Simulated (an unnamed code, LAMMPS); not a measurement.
# Ionic liquid triethylsulfonium Cl- with Li salt at 300 K (71 atoms): cost and accuracy of settings, part 2 of 3

Aim: see how far forces, energy, pressure and gap of ionic liquid triethylsulfonium Cl- with Li salt at 300 K (71 atoms) move when the settings change, and what each change costs. A setting counts as converged where the r.m.s. difference of forces stays under 1 % of the r.m.s. force.

unnamed code; Kohn-Sham DFT, PBE+D4, PAW (set soft_2), plane waves.

The cell: 18 C, 3 S, 45 H, 4 Cl and 1 Li. The network of contacts between molecules at the start is that of the classical potential that made the cell. The density was typed from a rule of thumb and may lie off the real one at this temperature. The Brillouin zone is sampled at Γ only, in a cell whose shortest periodic width is 9 Å.

So far. Step 4 (Support functions low): Forces differ from the reference by 6.2 meV/Å r.m.s., 0.64 % of their size, within a tolerance of 1 %; the energy by -3.0 meV/atom and the pressure by -0.032 GPa. It took 41 s and 11 cycles; the reference's time can't be set against it, since the two runs asked for unlike analyses.

## 5. Charge -1 (smearing 0.025 eV, spin polarised)

One electron is added with the atoms held, which probes the frontier levels; spin is allowed. Besides, the occupations change to fermi-dirac smearing of 0.025 eV.

This step: Kohn-Sham DFT, PBE+D4, PAW (set soft_2), plane waves (unnamed code).

input.yaml

```yaml
crystal:
  lattice:
    - [9.12749, 0.0, 0.0]
    - [0.0, 9.12749, 0.0]
    - [0.0, 0.0, 9.12749]
  atoms:
    [... the 71 atom lines of step 3 ...]
total_charge: -1
kpoints:
  mp_grid: { grid: [1, 1, 1] }
hamiltonian:
  xc: pbe
  dispersion: d4
scf:
  occupations: { method: fermi_dirac, width: 0.025 }
  lower_state_search: "off"
output:
  forces: true
  stress: true
  populations: intrinsic
  dos:
    method: { smearing: { sigma: 0.15 } }
    de: 0.1
    projected: { site_lists: { C: [C], Cl: [Cl], H: [H], Li: [Li], S: [S] } }
  eigenvalues: true
  write_density: true
  write_potential: true
  volumetric_format: npy
magnetization:
  spin_polarized: true
```

Started as:

```bash
> dft run input.yaml --threads 4 --pin off --max-ram 8192MiB --backend cpu --events-out ev --progress --plain --runs-dir out
```

Numbers of over 12 decimals in the logs are rounded to 6 here.

Log:

```text
[...]
Crystal: 71 atoms, lattice volume = 760.421 Å³
Basis set: ecut = 420 eV, 14795 PW (Γ), exchange–correlation on 128×128×128 points (8 copies of the dense FFT grid, shifted against one another)
Bands: 155, of which v1, the nominal top of the filled ones, is band 84 counted from 1 (83 counted from 0)
Symmetry: 1 space group operations
[...]
k-points: 1
[...]
SCF iter   1: F=—  HF=-12508.488096 eV  |F-HF|=—  |Δ(HF+E_count)|=         —  Δρ=5.51e-2 (↑5.51e-2 ↓5.51e-2)  dr2=1.09e2  dr2_m=0.00e0  M=0.000 μB ∫|m|=0.000 μB  β_m=0.30  ethr=3.10e-3  ⟨swp⟩=5.0  Hψ=649  notcnv=0  defer=45
[...]
spin=Collinear: Resta preconditioning applied to the charge; magnetization (m = ρ↑ − ρ↓) channel mixes plain (no charge-response kernel on spin).
SCF iter   2: F=—  HF=-12484.404582 eV  |F-HF|=—  |Δ(HF+E_count)|=    2.41e1  Δρ=3.34e-2 (↑3.34e-2 ↓3.34e-2)  dr2=3.34e1  dr2_m=0.00e0  M=0.000 μB ∫|m|=0.000 μB  β_m=0.47  ethr=3.10e-3  ⟨swp⟩=3.0  Hψ=288  notcnv=0  defer=57
SCF iter   3: F=—  HF=-12474.134315 eV  |F-HF|=—  |Δ(HF+E_count)|=    1.03e1  Δρ=1.04e-2 (↑1.04e-2 ↓1.04e-2)  dr2=4.34e0  dr2_m=0.00e0  M=0.000 μB ∫|m|=0.000 μB  β_m=0.61  ethr=3.10e-3  ⟨swp⟩=3.0  Hψ=285  notcnv=0  defer=57
[...]
SCF iter  22: F=-12473.771536 eV  HF=-12473.771536 eV  |F-HF|=1.05e-9  |Δ(HF+E_count)|=   1.72e-9  Δρ=2.85e-7 (↑2.85e-7 ↓2.46e-7)  dr2=1.81e-9  dr2_m=3.48e-10  M=0.997 μB ∫|m|=1.091 μB  β_m=0.75  ethr=3.26e-12  ⟨swp⟩=6.0  Hψ=1290  notcnv=0
SCF iter  23: F=-12473.771536 eV  HF=-12473.771536 eV  |F-HF|=1.22e-10  |Δ(HF+E_count)|=  7.31e-10  Δρ=8.63e-8 (↑8.63e-8 ↓5.33e-8)  dr2=1.95e-10  dr2_m=1.89e-11  M=0.997 μB ∫|m|=1.091 μB  ethr=1.08e-12  ⟨swp⟩=5.5  Hψ=1272  notcnv=0
SCF 1 converged in 23 iterations: F = -12473.771536 eV  dr2 = 1.95e-10
[...]
SCF converged after 23 iterations
Magnetization: 0.9969 μB (83.9985 up, 83.0015 down)
Absolute magnetization: 1.0936 μB (∫|ρ↑−ρ↓|, with the PAW one-centre terms)
[...]
Per-site moments (μB) at R_I (Å): [(0.000154897, 0.443130), (0.024955, 0.454904), (0.060976, 0.741124), (0.015198, 0.448537), (-7.499691603174189e-5, 0.424311), [...]
Free energy (F): -12473.771536 eV
[...]
Internal energy: -12473.759322 eV  (E = F + TS)
E sigma→0 (E₀):  -12473.765429 eV
Entropy (-TS):   -0.012214 eV (-0.172 meV/atom)
Fermi energy:    3.373701 eV
[...]
Σ components = -12473.771536   (vs F -12473.771536, Δ=0.00e0)
--- Forces (eV/Å), atoms counted from 1 ---
  atom   1  C      0.69492971    -0.58221382    -0.95195352
  atom   2  C     -1.21271396    -0.19573226    -0.07635960
  atom   3  S      0.15130950    -0.97297536     0.23220500
  atom   4  C      0.14509190     2.08616591     0.38265745
[...]
atom  71  Li    -0.30929169    -0.20247519    -0.21442788
  max |Σ_I F_I| component: 7.24e-6 eV/Å
--- Stress (GPa, compression-positive) ---
        1.819124       0.321978       0.303261
        0.321978       0.258832       1.849809
        0.303261       1.849808       2.472652
  P = ⅓ Tr σ = 1.5169 GPa (15.169 kbar)
--- Band table (eV) ---
[...]
--- intrinsic populations: 71 sites ---
  site symbol       q [e]    m [muB]
     0      C      4.5193     0.0039
     1      C      4.4701     0.1352
     2      S      5.3585     0.1965
[...]
70     Li      2.3026     0.0001
  spilling = 0.000000 (of n_electrons = 167.000000)
```

Run time: 13 s. Hardware: 4 threads of Arm Neoverse V2, shared host; peak memory 1 GiB; 50 s of CPU time.

The program notes that spin was on with no starting moments.

Keys that differ from the reference: magnetization.spin_polarized = true, scf.lower_state_search = "off", scf.occupations.method = "fermi_dirac", scf.occupations.width = 0.025 and total_charge = -1.

Forces differ from the reference by 238 meV/Å r.m.s., 25 % of their size. It took 2.4 times the reference's time (shared host, so rough). The charged cell sits on a uniform background, and 2 levels, counted over both spins, are partly filled, with a moment of 1.00 μB; smearing, self-interaction or a start without moments can each leave the charge so.

The run gave:

| Property | Result |
| --- | --- |
| free energy | -12473.7715 eV |
| free energy per atom | -175.6869 eV/atom |
| SCF cycles | 23 |
| pressure | 1.517 GPa |
| r.m.s. force component | 0.943 eV/Å |
| longest force | 4.335 eV/Å |
| Fermi energy | 3.374 eV |
| levels partly filled by over 2 per cent | 2 |
| total moment | 0.9969 μB |
| absolute moment | 1.094 μB |

Length of the force by element and coordination:

| element | coordination | atoms | mean length of the force (eV/Å) | spread | least | most |
| --- | --- | --- | --- | --- | --- | --- |
| C | all | 18 | 1.95 | 1.05 | 0.534 | 4.33 |
| Cl | all | 4 | 0.294 | 0.155 | 0.13 | 0.543 |
| Cl | 0 | 1 | 0.291 | 0 | 0.291 | 0.291 |
| Cl | 1 | 3 | 0.295 | 0.178 | 0.13 | 0.543 |
| H | all | 45 | 1.19 | 0.828 | 0.222 | 3.39 |
| Li | all | 1 | 0.427 | 0 | 0.427 | 0.427 |
| S | all | 3 | 1.36 | 0.261 | 1.01 | 1.64 |

Intrinsic-atomic-orbital charges by element and coordination:

| element | coordination | atoms | mean charge (e) | spread | least | most |
| --- | --- | --- | --- | --- | --- | --- |
| C | all | 18 | -0.484 | 0.0488 | -0.564 | -0.406 |
| Cl | all | 4 | -0.835 | 0.0267 | -0.878 | -0.804 |
| Cl | 0 | 1 | -0.878 | 0 | -0.878 | -0.878 |
| Cl | 1 | 3 | -0.821 | 0.0118 | -0.831 | -0.804 |
| H | all | 45 | 0.186 | 0.0171 | 0.137 | 0.227 |
| Li | all | 1 | 0.697 | 0 | 0.697 | 0.697 |
| S | all | 3 | 0.662 | 0.0331 | 0.637 | 0.709 |

Magnetic moments by element and coordination:

| element | coordination | atoms | mean moment (μB) | spread | least | most |
| --- | --- | --- | --- | --- | --- | --- |
| C | all | 18 | 0.0045 | 0.0076 | -5.0e-4 | 0.025 |
| Cl | all | 4 | 0.0012 | 7.0e-4 | 1.0e-4 | 0.0018 |
| Cl | 0 | 1 | 0.0016 | 0 | 0.0016 | 0.0016 |
| Cl | 1 | 3 | 0.0011 | 7.0e-4 | 1.0e-4 | 0.0018 |
| H | all | 45 | 2.0e-4 | 5.0e-4 | -6.0e-4 | 0.0021 |
| Li | all | 1 | 8.0e-4 | 0 | 8.0e-4 | 8.0e-4 |
| S | all | 3 | 0.0456 | 0.0215 | 0.0153 | 0.061 |

States in the cell by windows of 1 eV, zero at the Fermi level; the larger projections on atomic orbitals stand beside the total:

| from (eV) | to (eV) | total up | total down | C p | H s | Cl p | S p |
| --- | --- | --- | --- | --- | --- | --- | --- |
| -10 | -9 | 6.3 | 6.5 | 8.4 | 3.1 | 0.0 | 0.9 |
| -9 | -8 | 8.0 | 7.8 | 10.5 | 4.1 | 0.0 | 0.6 |
| -8 | -7 | 11.6 | 11.4 | 14.0 | 7.0 | 0.1 | 1.4 |
| -7 | -6 | 11.0 | 11.3 | 10.7 | 6.8 | 0.1 | 4.1 |
| -6 | -5 | 0.1 | 0.3 | 0.2 | 0.2 | 0.0 | 0.1 |
| -5 | -4 | 4.5 | 4.5 | 0.1 | 0.0 | 8.4 | 0.0 |
| -4 | -3 | 7.4 | 7.4 | 0.1 | 0.1 | 14.4 | 0.0 |
| -3 | -2 | 0.1 | 0.1 | 0.0 | 0.0 | 0.2 | 0.0 |
| -2 | -1 | 0.0 | 0.0 | 0.0 | 0.0 | 0.0 | 0.0 |
| -1 | 0 | 1.2 | 0.1 | 0.4 | 0.1 | 0.0 | 0.5 |
| 0 | 1 | 5.0 | 6.0 | 3.0 | 0.9 | 0.1 | 3.9 |
| 1 | 2 | 2.7 | 2.5 | 0.9 | 1.6 | 0.0 | 0.2 |
| 2 | 3 | 9.4 | 9.4 | 3.6 | 5.9 | 0.1 | 0.7 |
| 3 | 4 | 8.6 | 8.5 | 3.1 | 5.1 | 0.1 | 0.4 |
| 4 | 5 | 11.6 | 11.6 | 4.2 | 5.9 | 0.1 | 0.3 |

Between -26 and -10 eV lie 66 more states.

The levels nearest the highest filled one (over half full), pooled over k-points and spins:

| level less the highest filled one (eV) | occupation |
| --- | --- |
| -3.15 | 1 |
| -3.13 | 1 |
| -3.13 | 1 |
| -3.05 | 1 |
| -3.05 | 1 |
| 0 | 0.935 |
| 0.134 | 0.063 |
| 0.229 | 0.002 |
| 0.287 | 0 |
| 0.416 | 0 |
| 0.447 | 0 |
| 0.494 | 0 |

Spin density in the ab plane at fractional z = 0.515, with atoms of S and C and H and Cl within 0.2 Å of it.

Values in units of 1e-2 e/Å³, 13 rows by 16 columns, each cell a mean:
```
 0.0  0.0  0.6  1.4  0.7  0.1  0.3  0.1  0.0  0.0  0.0  0.0  0.0  0.0  0.0  0.0
 0.0  0.0  0.1  0.2  0.1  0.0  0.4  0.2  0.0  0.1  0.0  0.0  0.0  0.0  0.0  0.0
 0.0  0.0  0.0  0.1  0.0  0.0  0.0  0.0  0.0  0.0  0.0  0.0  0.0  0.0  0.0  0.0
 0.0  0.0  0.0  0.0  0.0  0.0  0.0  0.0  0.0  0.0  0.0  0.0  0.0  0.0  0.0  0.0
 0.0  0.0  0.0  0.0  0.0  0.0  0.0  0.0  0.0  0.0  0.0  0.0  0.0  0.0  0.0  0.0
 0.0  0.0  0.0  0.0  0.0  0.0  0.0  0.0  0.0  0.0  0.0  0.0  0.0  0.1  0.0  0.0
 0.0  0.0  0.0  0.0  0.1  0.0  0.0  0.0  0.0  0.0  0.0  0.0  0.1  0.1  0.0  0.0
 0.0  0.0  0.0  0.0  0.1  0.1  0.0  0.0  0.0  0.0  0.0  0.0  0.0  0.0  0.0  0.0
 0.0  0.0  0.0  0.0 -0.1  0.0  0.0  0.0  0.0  0.0  0.0  0.0  0.0  0.0  0.0  0.0
 0.0  0.0 -0.1  0.0  0.2  0.2  0.1  0.0  0.0  0.0  0.0  0.0  0.0  0.0  0.0  0.0
 0.0 -0.2 -0.3  1.4  2.8  1.0  0.1  0.1  0.1  0.0  0.0  0.0  0.0  0.0  0.0  0.0
 0.0 -0.2  0.5  2.0  1.2  0.4 -0.1  0.4  0.2  0.1  0.0  0.0  0.0  0.0  0.0  0.0
 0.0  0.1  3.1  7.0  2.2 -0.2 -0.1  0.0  0.1  0.0  0.0  0.0  0.0  0.0  0.0  0.0
```
Columns run along a (9.1 Å), rows up along b (9.1 Å). Atoms in or near the plane, at fractional coordinates: S at (0.20, 0.11), C at (0.30, 0.40), H at (0.41, 0.37), H at (0.46, 0.13), H at (0.36, 0.82), H at (0.55, 0.87), Cl at (0.87, 0.51).

Electrostatic potential energy in the ab plane at fractional z = 0.515, with atoms of S and C and H and Cl within 0.2 Å of it. With pseudopotentials it is smooth inside the atoms' cores, unlike the true potential.

Values in eV, 13 rows by 16 columns, each cell a mean:
```
  2   1   2   2   2  -2 -20 -22  -2   3   6   6   7   6   6   4
-18  -8   2   4   4  -4 -23 -27 -23 -15   4   6   6   6   5  -2
 -3  -1   3   4   3 -13  -8   2   2   2   5   6   6   6   5   2
  5   5   4   4   4   4   4   5   6   6   6   6   6   6   6   6
  6   6   5   5   5   5   5   6   6   6   6   7   6   4   4   6
  6   6   6   5   4   4   5   5   5   6   6   7  -1 -27 -30  -5
  6   6   5   3  -4  -3   3   5   5   6   6   6  -5 -36 -39 -11
  6   5   4  -6 -36 -33 -12   0   5   5   6   7   5  -4  -6   3
  5   4   2  -3 -19 -16 -18  -3   4   5   6   7   7   6   6   6
  4   3   0  -3  -1   2   3   3   4   6   6   7   7   7   6   5
  4  -1 -19 -29 -15   0   1 -11   1   5   6   5   4   5   6   6
  4  -4 -33 -34 -29 -11 -17 -21  -1   5   6   3  -1   3   6   6
  4   1 -11 -20 -10 -21 -34  -6   3   6   6   6   5   6   6   6
```
Columns run along a (9.1 Å; values clipped at the 3rd and 97th percentile), rows up along b (9.1 Å). Atoms in or near the plane, at fractional coordinates: S at (0.20, 0.11), C at (0.30, 0.40), H at (0.41, 0.37), H at (0.46, 0.13), H at (0.36, 0.82), H at (0.55, 0.87), Cl at (0.87, 0.51).

## 6. Support functions medium

With localised support functions most steps grow linearly with size, though the diagonalisation grows faster unless the density matrix is cut; this run measures error and cost at this size.

This step: Kohn-Sham DFT, PBE+D4, PAW (set soft_2), localised support functions (medium) (unnamed code).

input.yaml, the sections that differ from step 5:

```yaml
scf:
  occupations: { method: fixed }
  eigensolver: { kind: { support_functions: { accuracy: medium } } }
  max_iter: 150
output:
  forces: true
  stress: true
  populations: true
  dos:
    method: { smearing: { sigma: 0.15 } }
    de: 0.1
    projected: { site_lists: { C: [C], Cl: [Cl], H: [H], Li: [Li], S: [S] } }
  eigenvalues: true
# crystal, kpoints, hamiltonian: as in step 5
# total_charge: removed
# magnetization: removed
```

Log:

```text
[...]
Crystal: 71 atoms, lattice volume = 760.421 Å³
Basis set: ecut = 420 eV, 14795 PW (Γ), exchange–correlation on 128×128×128 points (8 copies of the dense FFT grid, shifted against one another)
Bands: 100, of which v1, the nominal top of the filled ones, is band 83 counted from 1 (82 counted from 0)
Symmetry: 1 space group operations
k-points: 1
[...]
SCF iter   1: F=—  HF=-12500.808419 eV  |F-HF|=—  |Δ(HF+E_count)|=         —  Δρ=1.09e-1  dr2=1.14e2  ethr=1.00e-1
[...]
SCF iter  12: F=—  HF=-12477.037406 eV  |F-HF|=—  |Δ(HF+E_count)|=   5.41e-4  Δρ=5.94e-6  dr2=3.51e-7  ethr=8.76e-10  κ⁻¹=1.6e-6(r=7)
SCF iter  13: F=-12477.037833 eV  HF=-12477.037833 eV  |F-HF|=9.75e-9  |Δ(HF+E_count)|=   4.27e-4  Δρ=1.30e-6  dr2=2.29e-8  ethr=2.11e-10
SCF 1 converged in 13 iterations: F = -12477.042826 eV  dr2 = 2.29e-8
[...]
SCF converged after 13 iterations
[...]
Free energy (F): -12477.042826 eV
[...]
Internal energy: -12477.042826 eV  (E = F + TS)
E sigma→0 (E₀):  -12477.042826 eV
Fermi energy:    0.422633 eV
[...]
Σ components = -12477.042826   (vs F -12477.042826, Δ=0.00e0)
--- Forces (eV/Å), atoms counted from 1 ---
  atom   1  C      0.70715285    -0.71041705    -0.87480997
  atom   2  C     -0.99749414    -0.32772795     0.79468657
  atom   3  S     -0.37976583    -0.49524488    -1.91626648
  atom   4  C      0.19754710     1.99484721     0.89686464
[...]
atom  71  Li    -0.31499691    -0.16934219    -0.23987883
  max |Σ_I F_I| component: 1.12e-3 eV/Å
--- Stress (GPa, compression-positive) ---
        1.543022       0.244908       0.341795
        0.244911       0.488222       1.806103
        0.341781       1.806109       1.888572
  P = ⅓ Tr σ = 1.3066 GPa (13.066 kbar)
--- Band table (eV) ---
[...]
--- Löwdin populations: 71 sites ---
  site symbol       q [e]
     0      C      4.4534
     1      C      4.3194
     2      S      5.2102
[...]
70     Li      2.2999
  spilling = 0.012840 (of n_electrons = 166.000000)
[...]
```

The job ended after 46 s (4 threads; peak memory 1.3 GiB; 2.9 min of CPU time).

Keys that differ from the reference: support_functions.accuracy = "medium" and scf.max_iter = 150.

Forces differ from the reference by 6.1 meV/Å r.m.s., 0.63 % of their size, within a tolerance of 1 %; the energy by -3.0 meV/atom and the pressure by -0.032 GPa. It took 46 s and 13 cycles; the reference's time can't be set against it, since the two runs asked for unlike analyses.

## 7. Cutoff 300 eV

A lower cutoff means fewer plane waves; the question is what that does to the forces. It goes from 420 to 300 eV.

This step: Kohn-Sham DFT, PBE+D4, PAW (set soft_2), plane waves (unnamed code).

input.yaml, the sections that differ from step 6:

```yaml
scf:
  occupations: { method: fixed }
output:
  forces: true
  stress: true
  populations: true
  dos:
    method: { smearing: { sigma: 0.08 } }
    de: 0.1
    projected: { site_lists: { C: [C], Cl: [Cl], H: [H], Li: [Li], S: [S] } }
  eigenvalues: true
basis:
  ecutwfc: "300 eV"
# crystal, kpoints, hamiltonian: as in step 6
```

Log:

```text
Warning: basis.ecutwfc = 300 eV is below the records' recommended 420 eV, and the density's cutoff is lower with it unless basis.ecutrho_ratio is high enough to keep the records' density cutoff: compare with a run at a higher cutoff
[...]
Crystal: 71 atoms, lattice volume = 760.421 Å³
Basis set: ecut = 300 eV, 9045 PW (Γ), exchange–correlation on 108×108×108 points (8 copies of the dense FFT grid, shifted against one another)
Bands: 154, of which v1, the nominal top of the filled ones, is band 83 counted from 1 (82 counted from 0)
Symmetry: 1 space group operations
[...]
k-points: 1
[...]
SCF iter   1: F=—  HF=-12473.119404 eV  |F-HF|=—  |Δ(HF+E_count)|=         —  Δρ=6.53e-3  dr2=3.39e-1  ethr=1.77e-3  ⟨swp⟩=4.0  Hψ=566  notcnv=0  defer=65
[...]
SCF iter   8: F=-12473.076332 eV  HF=-12473.076332 eV  |F-HF|=2.91e-8  |Δ(HF+E_count)|=   2.59e-7  Δρ=2.28e-6  dr2=4.35e-8  ethr=6.02e-11  ⟨swp⟩=14.0  Hψ=1180  notcnv=0
SCF 1 converged in 8 iterations: F = -12473.076332 eV  dr2 = 4.35e-8
[...]
SCF converged after 8 iterations
Free energy (F): -12473.076332 eV
[...]
Internal energy: -12473.076332 eV  (E = F + TS)
E sigma→0 (E₀):  -12473.076332 eV
Fermi energy:    0.429936 eV
[...]
--- Forces (eV/Å), atoms counted from 1 ---
  atom   1  C      0.73889894    -0.64082900    -0.88369020
  atom   2  C     -0.93213627    -0.33571037     0.90023991
  atom   3  S     -0.37314772    -0.49123079    -1.92185466
  atom   4  C      0.25491797     1.94597244     1.00943139
  atom   5  C     -1.77420083    -1.78734711     2.86081417
  atom   6  C      1.96201503     0.64924365     3.72571793
  atom   7  C      0.01849276     0.83928370    -0.06087559
  atom   8  H     -0.65667823    -0.42003794    -0.56041122
  atom   9  H      0.07034503     0.23956163     0.18247348
  atom  10  H     -0.09173136     0.43291373     0.58323266
  atom  11  H      0.31878771    -0.11672579     0.31274298
  atom  12  H      0.25937998     0.37473887     0.40101560
  atom  13  H      0.04330790    -0.56241610     0.10537308
  atom  14  H      0.05672784    -0.23343341    -0.36114775
[...]
atom  70  Cl     0.05751071     0.12490147    -0.01932440
  atom  71  Li    -0.31506811    -0.16929870    -0.24047441
  max |Σ_I F_I| component: 4.20e-5 eV/Å
--- Stress (GPa, compression-positive) ---
        1.979938       0.239793       0.297964
        0.239793       0.889321       1.801257
        0.297963       1.801256       2.327712
  P = ⅓ Tr σ = 1.7323 GPa (17.323 kbar)
--- Band table (eV) ---
[...]
--- Löwdin populations: 71 sites ---
  site symbol       q [e]
     0      C      4.4556
     1      C      4.3207
     2      S      5.2101
[...]
70     Li      2.2999
  spilling = 0.012829 (of n_electrons = 166.000000)
```

Elapsed: 3.8 s, on 4 threads; peak memory 0.54 GiB.

The program notes that the cutoff lies under the one recommended for these potentials.

Forces differ from the reference by 53 meV/Å r.m.s., 5.5 % of their size, far over a tolerance of 1 %; the energy by +53 meV/atom and the pressure by +0.39 GPa. The setting is coarser than the default on purpose.

## 8. Another try, on a changed input

A doubtful change is made on purpose, to see how the program answers.

This step: Kohn-Sham DFT, pbe96+D4, PAW (set soft_2), plane waves (unnamed code).

input.yaml, the sections that differ from step 7:

```yaml
hamiltonian:
  xc: pbe96
  dispersion: d4
scf:
  occupations: { method: fixed }
  max_iter: 75
output:
  forces: true
# crystal, kpoints: as in step 7
# basis: removed
```

Log:

```text
Error: YAML parse error: error: line 81 column 7: hamiltonian.xc: unknown variant `pbe96`, expected one of `lda`, `lda-pw`, `pw92`, `pbe`, `pbesol`, `rpbe`, `revpbe`, `blyp`, `pbe0`, `revpbe0`, `b3lyp`, `b3lyp5`, `hse06`, `wpbeh`, `hiss`, `lc_wpbe`, `cam_b3lyp`, `hf`, `r2scan`, `r2scanh`, `r2scan0`, `r2scan50`
  --> <input>:81:7
   |
79 |   mp_grid: { grid: [1, 1, 1] }
80 | hamiltonian:
81 |   xc: pbe96
   |       ^ hamiltonian.xc: unknown variant `pbe96`, expected one of `lda`, `lda-pw`, `pw92`, `pbe`, `pbesol`, `rpbe`, `revpbe`, `blyp`, `pbe0`, `revpbe0`, `b3lyp`, `b3lyp5`, `hse06`, `wpbeh`, `hiss`, `lc_wpbe`, `cam_b3lyp`, `hf`, `r2scan`, `r2scanh`, `r2scan0`, `r2scan50`
82 |   dispersion: d4
83 | scf:
   |
```

Run time: 0.02 s. Hardware: 4 threads; peak memory 0.022 GiB.

The run ended with an error.

The program's message: “Error: YAML parse error: error: line 81 column 7: hamiltonian.xc: unknown variant `pbe96`, expected one of `lda`, `lda-pw`, `pw92`, `pbe`, `pbesol`, `rpbe`, `revpbe`, `blyp`, `pbe0`, `revpbe0`, `b3lyp …”

The fault in the input: an unknown functional (hamiltonian.xc = "pbe96"). The fix is to type the functional by a name that the program lists.

## 9. Cost against change

Each row is set against the plane-wave reference (Kohn-Sham DFT, PBE+D4, PAW (set soft_2), plane waves; r.m.s. force component 0.969 eV/Å). Energies are set beside the reference only for runs with its functional, potentials and electron count. The program adds a Pulay correction for the finite basis to its stress, so pressure follows the cutoff otherwise than in a code without one. Times are for 4 threads of Arm Neoverse V2, shared host. The reference's time includes grids, which some other runs skip.

| run | Δ force, r.m.s. (meV/Å) | share of r.m.s. force (%) | Δ energy (meV/atom) | Δ pressure (GPa) | Δ gap (eV) | cycles | time | host memory (GiB) |
| --- | --- | --- | --- | --- | --- | --- | --- | --- |
| reference | - | - | - | - | - | 8 | 5.5 s | 0.73 |
| support functions low | 6.22 | 0.642 | -3.04 | -0.0319 | 0 | 11 | 41 s | 1.2 |
| charge -1 (smearing 0.025 eV, spin polarised) | 238 | 24.6 | - | - | - | 23 | 13 s | 1.0 |
| support functions medium | 6.13 | 0.633 | -3.04 | -0.0317 | 0 | 13 | 46 s | 1.3 |
| cutoff 300 eV | 53.0 | 5.47 | 52.8 | 0.394 | 0.0013 | 8 | 3.8 s | 0.54 |

(Part 2 of 3 ends here.)

[Logs are printed without paths, hosts, clocks, repeated set-up lines and the standing remarks that a program may print on its own settings, such as how far it seeks lower states.]

[Hosts, paths, dates, database ids (printed as entryN), source tags and the programs' standing remarks are cut or masked in the printed files.]
